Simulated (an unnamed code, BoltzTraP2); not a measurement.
# Carriers in KLaSe2 (invented, started as CuAu-ordered zincblende), part 3 of 4

How do electrons and holes move in KLaSe2 (invented, started as CuAu-ordered zincblende)? Find the band edges, their curvature and the transport coefficients against doping.

unnamed code; DFT PBEsol, scalar-relativistic, plane waves, PAW.

So far, gap on the ground-state mesh (eV): step 2 (a first look on a coarse mesh) 1.79; step 3 (relaxing cell and atoms) 2.36; step 4 (relaxing cell and atoms, k-mesh 6×6×4, smearing width 0.02 eV) 2.33. The relaxed cell has a = 4.667, c = 7.676 Å (conventional setting).

### 6. Band mesh and path

Transport needs the bands over the whole zone. They are solved at fixed density on 12×12×8 points, with empty bands.

The input, input.yaml:

```yaml
crystal:
  lattice:
    - [4.6666210657, 0.0, 0.0]
    - [0.0, 4.6666210657, 0.0]
    - [0.0, 0.0, 7.6763243236]
  atoms:
    - { symbol: K, position: [0.0, 0.0, 0.0] }
    - { symbol: La, position: [0.5, 0.5, 0.5] }
    - { symbol: Se, position: [0.0, 0.5, 0.2866820931] }
    - { symbol: Se, position: [0.5, 0.0, 0.7133179069] }
kpoints:
  mp_grid: { grid: [6, 6, 4] }
  band_path:
    path:
      - [[0.0, 0.0, 0.0], [0.0, 0.5, 0.0], [0.5, 0.5, 0.0], [0.0, 0.0, 0.0], [0.0, 0.0, 0.5], [0.0, 0.5, 0.5], [0.5, 0.5, 0.5], [0.0, 0.0, 0.5]]
      - [[0.0, 0.5, 0.0], [0.0, 0.5, 0.5]]
      - [[0.5, 0.5, 0.0], [0.5, 0.5, 0.5]]
    npoints: 8
hamiltonian:
  xc: pbesol
scf:
  occupations: { method: gaussian, width: 0.01 }
  n_extra_bands: 10
output:
  eigenvalues: true
  boltztrap: { nscf_kmesh: [12, 12, 8] }
checkpoint:
  read: start.run
  write: ck
  compress: false
  write_wavefunctions: false
  write_every: 100000
```

Command:

```bash
$ dft run input.yaml --threads 2 --pin off --max-ram 5120MiB --backend cpu --events-out ev --progress --plain --runs-dir out
```

Numbers of over 12 decimals in the logs are rounded to 6 here.

What it wrote:

```text
Warning: checkpoint.read: basis.xc_grid differs: saved 2, current 1 (points along each axis for each point of the dense box; where the key is left out runs that use forces, runs that use the stress, dielectric runs by a finite field, finite-displacement phonons, runs of phonons.displacement_patterns under a GGA or a meta-GGA, phonons by method: dfpt, dielectric runs by the response, runs on support functions, runs on [...]
[...]
Crystal: 4 atoms, lattice volume = 167.170 Å³
Basis set: ecut = 420 eV, 3233 PW (Γ)
Bands: 36, of which v1, the nominal top of the filled ones, is band 26 counted from 1 (25 counted from 0)
Symmetry: 8 space group operations
[...]
k-points: 30 of 144 (time reversal used)
[...]
SCF iter   1: F=—  HF=-18531.586763 eV  |F-HF|=—  |Δ(HF+E_count)|=         —  Δρ=9.07e-7  dr2=2.99e-9  ethr=1.27e-7  ⟨swp⟩=3.0  Hψ=7054  notcnv=0
eigensolver tolerance schedule: the retry pair's looser diagonalisation over-reported the residual by 22172.66 of it (diagonalisation noise at 10.20 of the residual, at the tolerance the schedule requests for it); recorded, not acted on — ethr = c·dr2/N_el stays at c = 1.0e-1
[...]
SCF iter   2: F=-18531.586763 eV  HF=-18531.586763 eV  |F-HF|=3.13e-9  |Δ(HF+E_count)|=   1.65e-8  Δρ=4.22e-7  dr2=8.96e-10  ethr=5.74e-12  ⟨swp⟩=5.5  Hψ=3832  notcnv=0
SCF 1 converged in 2 iterations: F = -18531.586763 eV  dr2 = 8.96e-10
[...]
NSCF: frozen V_eff on 75 k-points
[...]
SCF converged after 2 iterations
Free energy (F): -18531.586763 eV
[...]
Internal energy: -18531.586763 eV  (E = F + TS)
E sigma→0 (E₀):  -18531.586763 eV
Fermi energy:    4.526996 eV
[...]
--- Band table (eV; the first three rows and the last of 30) ---
  k-point 0: bands = [... 22 lower, 2.2368, 2.2368, 3.3609, 3.3609, 5.6931, 6.4100, 6.5770, 6.6178, ... 6 higher]
  k-point 1: bands = [... 22 lower, 2.2452, 2.2452, 3.3449, 3.3449, 5.8896, 6.4089, 6.5764, 6.6188, ... 6 higher]
  k-point 2: bands = [... 22 lower, 2.2539, 2.2539, 3.3287, 3.3287, 6.1065, 6.4186, 6.5759, 6.6197, ... 6 higher]
  k-point 29: bands = [... 22 lower, 2.6764, 2.7172, 2.9815, 2.9815, 6.2314, 6.2314, 6.4945, 6.5500, ... 6 higher]
```

The job ended after 10 s (2 threads of AMD EPYC 9R45, shared host; peak memory 0.73 GiB; 21 s of CPU time).

This step gave:

```yaml
free_energy: -18531.5868 eV
```

Electronic bands along the path, in eV, zero at the Fermi level of the run; v1 is the highest filled band, c1 the lowest empty one:

```
    point     v4     v3     v2     v1    c1    c2    c3    c4
        Γ  -2.29  -2.29  -1.17  -1.17  1.17  1.88  2.05  2.09
  halfway  -2.21  -2.10  -1.67  -1.31  1.63  1.93  2.03  2.03
        X  -2.29  -2.12  -1.66  -1.46  1.77  1.93  1.99  2.01
  halfway  -2.03  -1.81  -1.68  -1.49  1.78  1.81  2.02  2.02
        M  -1.65  -1.56  -1.55  -1.55  1.69  1.69  1.97  2.04
  halfway  -2.06  -2.06  -1.94  -1.40  1.76  1.92  2.02  2.03
        Γ  -2.29  -2.29  -1.17  -1.17  1.17  1.88  2.05  2.09
  halfway  -2.28  -2.28  -1.18  -1.18  1.36  1.88  2.05  2.09
        Z  -2.27  -2.27  -1.20  -1.20  1.58  1.89  2.05  2.09
  halfway  -2.21  -2.15  -1.65  -1.33  1.77  1.96  2.00  2.03
        R  -2.25  -2.12  -1.67  -1.47  1.85  1.94  1.97  1.99
  halfway  -2.01  -1.93  -1.75  -1.61  1.83  1.85  1.99  2.00
        A  -1.85  -1.81  -1.54  -1.54  1.70  1.70  1.97  2.02
  halfway  -2.07  -2.07  -1.89  -1.57  1.84  1.97  2.01  2.01
        Z  -2.27  -2.27  -1.20  -1.20  1.58  1.89  2.05  2.09
jump to X  -2.29  -2.12  -1.66  -1.46  1.77  1.93  1.99  2.01
  halfway  -2.27  -2.12  -1.67  -1.47  1.81  1.93  1.98  2.01
        R  -2.25  -2.12  -1.67  -1.47  1.85  1.94  1.97  1.99
jump to M  -1.65  -1.56  -1.55  -1.55  1.69  1.69  1.97  2.04
  halfway  -1.73  -1.70  -1.55  -1.55  1.70  1.70  1.97  2.03
        A  -1.85  -1.81  -1.54  -1.54  1.70  1.70  1.97  2.02
```

On this path the gap is direct, 2.33 eV, with the valence top at Γ and the conduction bottom at Γ.

### 7. Locating the extrema

An extremum need not lie on a mesh point. Small steps around each candidate give slope and curvature, and a Newton step moves towards the true extremum.

input.yaml, the sections that differ from step 6:

```yaml
kpoints:
  mp_grid: { grid: [6, 6, 4] }
output:
  eigenvalues: true
  eigenstates:
    kpoints:
      - [0.416666667, 0.416666667, 0.0]
      - [0.454661911, 0.416666667, 0.0]
      - [0.416666667, 0.454661911, 0.0]
      - [0.416666667, 0.416666667, 0.0625]
      - [0.443533361, 0.443533361, 0.0]
      - [0.443533361, 0.389799972, 0.0]
      - [0.443533361, 0.416666667, 0.044194174]
      - [0.443533361, 0.416666667, -0.044194174]
      - [0.416666667, 0.443533361, 0.044194174]
      - [0.416666667, 0.443533361, -0.044194174]
      - [0.378671423, 0.416666667, 0.0]
      - [0.416666667, 0.378671423, 0.0]
      - [0.416666667, 0.416666667, -0.0625]
      - [0.389799972, 0.389799972, 0.0]
      - [0.389799972, 0.443533361, 0.0]
      - [0.389799972, 0.416666667, -0.044194174]
      - [0.389799972, 0.416666667, 0.044194174]
      - [0.416666667, 0.389799972, -0.044194174]
      - [0.416666667, 0.389799972, 0.044194174]
# crystal, hamiltonian, scf, checkpoint: as in step 6
```

What it wrote:

```text
[...]
Crystal: 4 atoms, lattice volume = 167.170 Å³
Basis set: ecut = 420 eV, 3233 PW (Γ)
Bands: 36, of which v1, the nominal top of the filled ones, is band 26 counted from 1 (25 counted from 0)
Symmetry: 8 space group operations
[...]
k-points: 30 of 144 (time reversal used)
[...]
SCF iter   2: F=-18531.586763 eV  HF=-18531.586763 eV  |F-HF|=3.13e-9  |Δ(HF+E_count)|=   1.65e-8  Δρ=4.22e-7  dr2=8.96e-10  ethr=5.74e-12  ⟨swp⟩=5.5  Hψ=3832  notcnv=0
SCF 1 converged in 2 iterations: F = -18531.586763 eV  dr2 = 8.96e-10
[...]
SCF converged after 2 iterations
Free energy (F): -18531.586763 eV
[...]
Internal energy: -18531.586763 eV  (E = F + TS)
E sigma→0 (E₀):  -18531.586763 eV
Fermi energy:    4.526996 eV
[...]
--- Band table (eV; the first three rows and the last of 30) ---
  k-point 0: bands = [... 22 lower, 2.2368, 2.2368, 3.3609, 3.3609, 5.6931, 6.4100, 6.5770, 6.6178, ... 6 higher]
  k-point 1: bands = [... 22 lower, 2.2452, 2.2452, 3.3449, 3.3449, 5.8896, 6.4089, 6.5764, 6.6188, ... 6 higher]
  k-point 2: bands = [... 22 lower, 2.2539, 2.2539, 3.3287, 3.3287, 6.1065, 6.4186, 6.5759, 6.6197, ... 6 higher]
  k-point 29: bands = [... 22 lower, 2.6764, 2.7172, 2.9815, 2.9815, 6.2314, 6.2314, 6.4945, 6.5500, ... 6 higher]
```

Elapsed: 2.8 s, on 2 threads; peak memory 0.52 GiB; 5.4 s of CPU time.

### 8. Locating the extrema

input.yaml, the sections that differ from step 7:

```yaml
output:
  eigenvalues: true
  eigenstates:
    kpoints:
      - [0.412480328, 0.412480328, 0.0]
      - [0.425145409, 0.412480328, 0.0]
      - [0.412480328, 0.425145409, 0.0]
      - [0.412480328, 0.412480328, 0.020833333]
      - [0.421435893, 0.421435893, 0.0]
      - [0.421435893, 0.403524763, 0.0]
      - [0.421435893, 0.412480328, 0.014731391]
      - [0.421435893, 0.412480328, -0.014731391]
      - [0.412480328, 0.421435893, 0.014731391]
      - [0.412480328, 0.421435893, -0.014731391]
      - [0.399815247, 0.412480328, 0.0]
      - [0.412480328, 0.399815247, 0.0]
      - [0.412480328, 0.412480328, -0.020833333]
      - [0.403524763, 0.403524763, 0.0]
      - [0.403524763, 0.421435893, 0.0]
      - [0.403524763, 0.412480328, -0.014731391]
      - [0.403524763, 0.412480328, 0.014731391]
      - [0.412480328, 0.403524763, -0.014731391]
      - [0.412480328, 0.403524763, 0.014731391]
# crystal, kpoints, hamiltonian, scf, checkpoint: as in step 7
```

What it wrote:

```text
[...]
Crystal: 4 atoms, lattice volume = 167.170 Å³
Basis set: ecut = 420 eV, 3233 PW (Γ)
Bands: 36, of which v1, the nominal top of the filled ones, is band 26 counted from 1 (25 counted from 0)
Symmetry: 8 space group operations
[...]
k-points: 30 of 144 (time reversal used)
[...]
--- Band table (eV; the first three rows and the last of 30) ---
  k-point 0: bands = [... 22 lower, 2.2368, 2.2368, 3.3609, 3.3609, 5.6931, 6.4100, 6.5770, 6.6178, ... 6 higher]
  k-point 1: bands = [... 22 lower, 2.2452, 2.2452, 3.3449, 3.3449, 5.8896, 6.4089, 6.5764, 6.6188, ... 6 higher]
  k-point 2: bands = [... 22 lower, 2.2539, 2.2539, 3.3287, 3.3287, 6.1065, 6.4186, 6.5759, 6.6197, ... 6 higher]
  k-point 29: bands = [... 22 lower, 2.6764, 2.7172, 2.9815, 2.9815, 6.2314, 6.2314, 6.4945, 6.5500, ... 6 higher]
[key lines of the parts left out:]
SCF converged after 2 iterations
Free energy (F): -18531.586763 eV
Fermi energy:    4.526996 eV
```

The job ended after 2.7 s (2 threads; peak memory 0.5 GiB; 5.1 s of CPU time).

### 9. Curvature at the band edges

Central differences along 13 directions give the curvature at each extremum. Two step lengths are used, which the caption names.

input.yaml, the sections that differ from step 8:

```yaml
output:
  eigenvalues: true
  eigenstates:
    kpoints:
      - [0.0, 0.0, 0.0]
      - [0.005941726, 0.0, 0.0]
      - [0.0, 0.005941726, 0.0]
      - [0.0, 0.0, 0.0097738]
      - [0.004201435, 0.004201435, 0.0]
      - [0.004201435, -0.004201435, 0.0]
      - [0.004201435, 0.0, 0.00691112]
      - [0.004201435, 0.0, -0.00691112]
      [... 204 more points cut here ...]
# crystal, kpoints, hamiltonian, scf, checkpoint: as in step 8
```

What it wrote:

```text
[...]
Crystal: 4 atoms, lattice volume = 167.170 Å³
Basis set: ecut = 420 eV, 3233 PW (Γ)
Bands: 36, of which v1, the nominal top of the filled ones, is band 26 counted from 1 (25 counted from 0)
Symmetry: 8 space group operations
[...]
k-points: 30 of 144 (time reversal used)
[...]
SCF iter   2: F=-18531.586763 eV  HF=-18531.586763 eV  |F-HF|=3.13e-9  |Δ(HF+E_count)|=   1.65e-8  Δρ=4.22e-7  dr2=8.96e-10  ethr=5.74e-12  ⟨swp⟩=5.5  Hψ=3832  notcnv=0
SCF 1 converged in 2 iterations: F = -18531.586763 eV  dr2 = 8.96e-10
[...]
SCF converged after 2 iterations
Free energy (F): -18531.586763 eV
[...]
Internal energy: -18531.586763 eV  (E = F + TS)
E sigma→0 (E₀):  -18531.586763 eV
Fermi energy:    4.526996 eV
[...]
--- Band table (eV; the first three rows and the last of 30) ---
  k-point 0: bands = [... 22 lower, 2.2368, 2.2368, 3.3609, 3.3609, 5.6931, 6.4100, 6.5770, 6.6178, ... 6 higher]
  k-point 1: bands = [... 22 lower, 2.2452, 2.2452, 3.3449, 3.3449, 5.8896, 6.4089, 6.5764, 6.6188, ... 6 higher]
  k-point 2: bands = [... 22 lower, 2.2539, 2.2539, 3.3287, 3.3287, 6.1065, 6.4186, 6.5759, 6.6197, ... 6 higher]
  k-point 29: bands = [... 22 lower, 2.6764, 2.7172, 2.9815, 2.9815, 6.2314, 6.2314, 6.4945, 6.5500, ... 6 higher]
```

Elapsed: 12 s, on 2 threads; peak memory 0.89 GiB; 24 s of CPU time.

Numbers from this step:

| Item | Value |
| --- | --- |
| gap | 2.332 eV |
| least direct gap at the extrema | 2.332 eV |

Principal masses from central differences at 0.008 and 0.03 1/Å; none where several bands meet, where no mass tensor could be fitted or where the gap at the point is too small for a parabola. Band extrema:

```
      band     point      k1      k2    k3  valleys in the zone  degeneracy  E - E_VBM (eV)  direct gap there (eV)  m1 (m_e)  m2 (m_e)  m3 (m_e)  DOS mass of one valley (m_e)  conductivity mass (m_e)  non-parabolicity (1/eV)
conduction         Γ       0       0     0                    1           1           2.332                  2.332     0.496     0.496     0.684                         0.552                    0.546                        -
conduction  Γ-M 0.82  0.4099  0.4099     0                    4           1           2.844                  3.199      1.22      2.54      5.63                          2.59                     2.15                        -
   valence         Γ       0       0     0                    1           2               0                  2.332         -         -         -                             -                        -                        -
   valence         A    -0.5    -0.5  -0.5                    1           2         -0.3794                   3.25         -         -         -                             -                        -                        -
```

Cartesian directions of the cell. Directional masses, by row:

```csv
band,point,branch from the edge,offset from the edge (eV),m along 100 (m_e),m along 010 (m_e),m along 001 (m_e),m along 110 (m_e),m along 101 (m_e),m along 011 (m_e),m along 111 (m_e)
conduction,Γ,1,0,0.496,0.496,0.685,0.496,0.575,0.575,0.546
conduction,Γ-M 0.82,1,0,1.65,1.65,5.68,2.54,2.55,2.55,3.1
conduction,Γ-M 0.82,2,0.0531,3.58,3.58,-,2.64,7.91,7.91,4.11
valence,Γ,1,0,2.54,2.54,8.17,2.38,3.87,3.87,3.11
valence,Γ,2,0,0.613,0.613,8.17,0.622,1.14,1.14,0.899
valence,A,1,0,5.45,5.45,47,1.48,9.79,9.79,2.19
valence,A,2,0,0.714,0.714,47,1.1,1.41,1.41,1.63
```

The band alignment (eV, zero at the valence-band maximum):

```
                     energy (eV)
       conduction Γ         2.33
conduction Γ-M 0.82         2.84
conduction Γ-M 0.82         2.90
          valence Γ         0.00
          valence Γ         0.00
          valence A        -0.38
          valence A        -0.38
```

The refined gap is 2.332 eV, within a few meV of the value on the ground-state mesh. Spin–orbit coupling is left out, and with these heavy atoms it can move the edges and change the masses.

(Part 3 of 4 ends here.)

[Launcher and loader lines and one remark on files are left out of these logs.]

[Logs are printed without paths, hosts, clocks, repeated set-up lines and the standing remarks that a program may print on its own settings, such as how far it seeks lower states.]

[Hosts, paths, dates, database ids (printed as entryN), source tags and the programs' standing remarks are cut or masked in the printed files.]
